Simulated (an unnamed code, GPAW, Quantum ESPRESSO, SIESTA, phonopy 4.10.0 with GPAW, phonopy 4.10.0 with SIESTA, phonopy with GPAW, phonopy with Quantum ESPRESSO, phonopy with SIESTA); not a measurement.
# TaPb (Pm-3m): zone-centre modes from displaced atoms, part 2 of 2

Wanted: relaxed cell and Γ modes of TaPb (Pm-3m), from more than one program.

Quantum ESPRESSO 7.5; DFT PBE, scalar-relativistic, plane waves, SSSP efficiency pseudopotentials (first level; the others are named where they enter).

So far. Step 5 (From forces to phonons, Quantum ESPRESSO PBE (own cell)): The lowest optical mode at Γ lies at 136 cm⁻¹. Step 7 (Displaced cells, GPAW PBE (own cell)): The largest force component is 0.20 eV/Å.

The structure was built from a prototype and need not be the compound's stable phase.

### 8. Force constants by phonopy, GPAW PBE (own cell)

Level of this step: DFT PBE, scalar-relativistic, plane waves, GPAW PAW setups (phonopy 4.10.0 with GPAW).

phonons.py

```python
import numpy as np
import phonopy

ph = phonopy.load('phonopy_disp.yaml', produce_fc=False, is_nac=False)
f = np.load('forces.npy')
ph.forces = f - f.mean(axis=1, keepdims=True)
ph.produce_force_constants()
ph.symmetrize_force_constants()
ph.run_qpoints([[0, 0, 0]])
print('THz', np.round(ph.qpoints.frequencies[0], 3))
ph.set_irreps([0, 0, 0], degeneracy_tolerance=0.05)
ph.show_irreps()
```

Launch:

```console
python phonons.py
```

The program printed:

```text
THz [-0.   0.   0.   4.1  4.1  4.1]

-------------------------------
  Irreducible representations
-------------------------------
q-point: [0. 0. 0.]
Point group: m-3m
Point group at q-point: m-3m

Original rotation matrices:

     1         2         3         4         5         6
 --------  --------  --------  --------  --------  --------
  1  0  0  -1  0  0   0 -1  0   0  1  0  -1  0  0   1  0  0
  0  1  0   0 -1  0   1  0  0  -1  0  0   0 -1  0   0  1  0
  0  0  1   0  0 -1   0  0  1   0  0 -1   0  0  1   0  0 -1

     7         8         9        10        11        12
 --------  --------  --------  --------  --------  --------
  0  1  0   0 -1  0   1  0  0  -1  0  0   0 -1  0   0  1  0
 -1  0  0   1  0  0   0 -1  0   0  1  0  -1  0  0   1  0  0
  0  0  1   0  0 -1   0  0 -1   0  0  1   0  0 -1   0  0  1

    13        14        15        16        17        18
 --------  --------  --------  --------  --------  --------
 -1  0  0   1  0  0   0  1  0   0 -1  0   0  0  1   0  0 -1
  0  1  0   0 -1  0   1  0  0  -1  0  0   1  0  0  -1  0  0
  0  0 -1   0  0  1   0  0 -1   0  0  1   0  1  0   0 -1  0

    19        20        21        22        23        24
 --------  --------  --------  --------  --------  --------
  0  0  1   0  0 -1   0  0  1   0  0 -1   0  0  1   0  0 -1
  0 -1  0   0  1  0  -1  0  0   1  0  0   0  1  0   0 -1  0
  1  0  0  -1  0  0   0 -1  0   0  1  0  -1  0  0   1  0  0

    25        26        27        28        29        30
 --------  --------  --------  --------  --------  --------
  0  0 -1   0  0  1   0  0 -1   0  0  1   0  0 -1   0  0  1
  1  0  0  -1  0  0   0 -1  0   0  1  0  -1  0  0   1  0  0
  0 -1  0   0  1  0  -1  0  0   1  0  0   0  1  0   0 -1  0

    31        32        33        34        35        36
 --------  --------  --------  --------  --------  --------
  0  0 -1   0  0  1   0  1  0   0 -1  0   1  0  0  -1  0  0
[...]
37        38        39        40        41        42
 --------  --------  --------  --------  --------  --------
[...]
43        44        45        46        47        48
 --------  --------  --------  --------  --------  --------
[...]
Transformation matrix:

 1.000  0.000  0.000
 0.000  1.000  0.000
 0.000  0.000  1.000

Rotation matrices after transformation matrix:

     E         i        C4        S4       C4^2       sgh
 --------  --------  --------  --------  --------  --------
[...]
C4        S4       C4^2       sgh       C2        sgd
 --------  --------  --------  --------  --------  --------
[...]
C4^2       sgh       C2        sgd       C3        S6
 --------  --------  --------  --------  --------  --------
[...]
C2        sgd       C3        S6        C4        S4
 --------  --------  --------  --------  --------  --------
[...]
C3        S6        C2        sgd       C3        S6
 --------  --------  --------  --------  --------  --------
[...]
C4        S4        C3        S6        C4        S4
 --------  --------  --------  --------  --------  --------
[...]
0  1  0   0 -1  0   0  0  1   0  0 -1   0  0  1   0  0 -1
  1  0  0  -1  0  0   1  0  0  -1  0  0   0 -1  0   0  1  0

    C3        S6        C2        sgd       C3        S6
 --------  --------  --------  --------  --------  --------
  0 -1  0   0  1  0  -1  0  0   1  0  0   0 -1  0   0  1  0
  0  0  1   0  0 -1   0  0  1   0  0 -1   0  0 -1   0  0  1
 -1  0  0   1  0  0   0  1  0   0 -1  0   1  0  0  -1  0  0

    C2        sgd       C3        S6        C4        S4
 --------  --------  --------  --------  --------  --------
 -1  0  0   1  0  0   0  1  0   0 -1  0   1  0  0  -1  0  0
  0  0 -1   0  0  1   0  0 -1   0  0  1   0  0 -1   0  0  1
  0 -1  0   0  1  0  -1  0  0   1  0  0   0  1  0   0 -1  0

Character table:

  1 (  -0.000): T1u
    ( 3,   0.0) ( 3, 180.0) ( 1,   0.0) ( 1, 180.0) ( 1, 180.0) ( 1,   0.0)
    ( 1,   0.0) ( 1, 180.0) ( 1, 180.0) ( 1,   0.0) ( 1, 180.0) ( 1,   0.0)
    ( 1, 180.0) ( 1,   0.0) ( 1, 180.0) ( 1,   0.0) ( 0,   0.0) ( 0,   0.0)
    ( 1, 180.0) ( 1,   0.0) ( 0,   0.0) ( 0,   0.0) ( 1,   0.0) ( 1, 180.0)
    ( 0,   0.0) ( 0,   0.0) ( 1, 180.0) ( 1,   0.0) ( 0,   0.0) ( 0,   0.0)
    ( 1,   0.0) ( 1, 180.0) ( 0,   0.0) ( 0,   0.0) ( 1,   0.0) ( 1, 180.0)
    ( 0,   0.0) ( 0,   0.0) ( 1, 180.0) ( 1,   0.0) ( 0,   0.0) ( 0,   0.0)
    ( 1, 180.0) ( 1,   0.0) ( 0,   0.0) ( 0,   0.0) ( 1,   0.0) ( 1, 180.0)

  4 (   4.100): T1u
    ( 3,   0.0) ( 3, 180.0) ( 1,   0.0) ( 1, 180.0) ( 1, 180.0) ( 1,   0.0)
    ( 1,   0.0) ( 1, 180.0) ( 1, 180.0) ( 1,   0.0) ( 1, 180.0) ( 1,   0.0)
    ( 1, 180.0) ( 1,   0.0) ( 1, 180.0) ( 1,   0.0) ( 0,   0.0) ( 0,   0.0)
    ( 1, 180.0) ( 1,   0.0) ( 0,   0.0) ( 0,   0.0) ( 1,   0.0) ( 1, 180.0)
    ( 0,   0.0) ( 0,   0.0) ( 1, 180.0) ( 1,   0.0) ( 0,   0.0) ( 0,   0.0)
    ( 1,   0.0) ( 1, 180.0) ( 0,   0.0) ( 0,   0.0) ( 1,   0.0) ( 1, 180.0)
    ( 0,   0.0) ( 0,   0.0) ( 1, 180.0) ( 1,   0.0) ( 0,   0.0) ( 0,   0.0)
    ( 1, 180.0) ( 1,   0.0) ( 0,   0.0) ( 0,   0.0) ( 1,   0.0) ( 1, 180.0)
```

Worked out from the results:

- highest optical zone-centre mode (no LO-TO term): 136.8 cm⁻¹
- lowest optical zone-centre mode: 136.8 cm⁻¹

No LO-TO term; unit eigenvectors of the mass-weighted matrix. Modes at Γ, with each element's share of the kinetic energy:

```
mode  frequency (cm⁻¹)  symmetry  Pb %  Ta %
   1               0.0       T1u    53    47
   2               0.0       T1u    53    47
   3               0.0       T1u    53    47
   4             136.8       T1u    47    53
   5             136.8       T1u    47    53
   6             136.8       T1u    47    53
```

The highest optical mode goes from 135.9 cm⁻¹ in the first level to 136.8 cm⁻¹, in a cell 0.7 % smaller.

### 9. Side by side: Quantum ESPRESSO PBE SSSP efficiency 45 (own cell) and GPAW PBE 600 (own cell)

Modes are matched by rank at each shared wavevector, so modes of unlike symmetry can be paired where their order differs.

Worked out from the results:

| Property | Result |
| --- | --- |
| root-mean-square difference | 0.89 cm⁻¹ |
| largest difference | 0.89 cm⁻¹ |

Mode numbers are those of the first run; the acoustic modes at Γ are left out. Frequencies side by side, by row:

```
q (reciprocal lattice)  mode  Quantum ESPRESSO PBE SSSP efficiency 45 (own cell) (cm⁻¹)  GPAW PBE 600 (own cell) (cm⁻¹)
                 0 0 0     4                                                      135.9                           136.8
                 0 0 0     5                                                      135.9                           136.8
                 0 0 0     6                                                      135.9                           136.8
```

The largest difference on the solved modes is 0.89 cm⁻¹, 0.66 % of the first level's highest frequency.

### 10. All levels side by side

Results are set side by side.

Optical modes at the zone centre, no LO-TO term. Levels:

```
                                             level  volume (Å³/atom)  highest (cm⁻¹)  median (cm⁻¹)  lowest optical (cm⁻¹)  imaginary modes
Quantum ESPRESSO PBE SSSP efficiency 45 (own cell)             21.33           135.9          135.9                  135.9                0
                           GPAW PBE 600 (own cell)             21.19           136.8          136.8                  136.8                0
```

The highest mode spans 135.9 to 136.8 cm⁻¹ over the rows.

### 11. Outcome

```json
{
  "space group after relaxation": "Pm-3m",
  "highest and lowest optical mode, Quantum ESPRESSO PBE SSSP efficiency 45 (own cell)": "136 and 136 cm⁻¹",
  "highest and lowest optical mode, GPAW PBE 600 (own cell)": "137 and 137 cm⁻¹",
  "highest optical zone-centre mode (no LO-TO term) (first level)": "135.9 cm⁻¹"
}
```

With Quantum ESPRESSO PBE the optical modes of TaPb at the zone centre lie at 136 cm⁻¹, so it is stable at Γ. Each in its own relaxed cell, GPAW PBE 600 misses Quantum ESPRESSO PBE SSSP efficiency 45 by 0.66 % of its highest frequency (root mean square). Where modes are paired by rank, a crossing of modes can hide larger changes than these shares show. Run on this crystal but set aside and not shown: SIESTA PBE DZP (a faulty published potential; it missed the first level by 2.9 % in the root mean square). No row of the table has an imaginary mode at the zone centre; other wavevectors were not solved. Left out of this account: PBE with numerical atomic orbitals (DZP), PseudoDojo NC converted to PSML, since a potential file or the pair correction is known to be faulty here. What is said of the levels holds for those shown. These are harmonic frequencies at zero temperature: anharmonic shifts and linewidths and thermal expansion are left out. Spin-orbit coupling is left out, which can matter for the heavy elements here. In a metal the frequencies hang on the k mesh and the smearing, most of all near Kohn anomalies. The runs are without spin polarisation, although the cell has an odd electron count or an open d or f shell, so a magnetic state was not tested. The structure is a hypothetical one, built on a prototype. The electrons are smeared by 0.1 eV in the forces, which acts like an electron temperature; in a metal or semimetal, modes can move by several per cent with it and with the k mesh.

Wall times in the study that this comes from, which may hold more runs than are used here (PBE, TaPb, 2 atoms), on shared hosts:

| program | run | k-mesh | cutoff | basis | supercell | hardware | wall time |
| --- | --- | --- | --- | --- | --- | --- | --- |
| unnamed code | SCF | 6×6×6 | 420 eV | – | – | 4 threads of Intel Xeon at 2.70GHz | 0.76 s |

[Host names and launcher messages were left out of these logs when they were recorded.]

[Logs are printed without paths, hosts, clocks, repeated set-up lines and the standing remarks that a program may print on its own settings, such as how far it seeks lower states.]

[Hosts, paths, dates, database ids (printed as entryN), source tags and the programs' standing remarks are cut or masked in the printed files.]
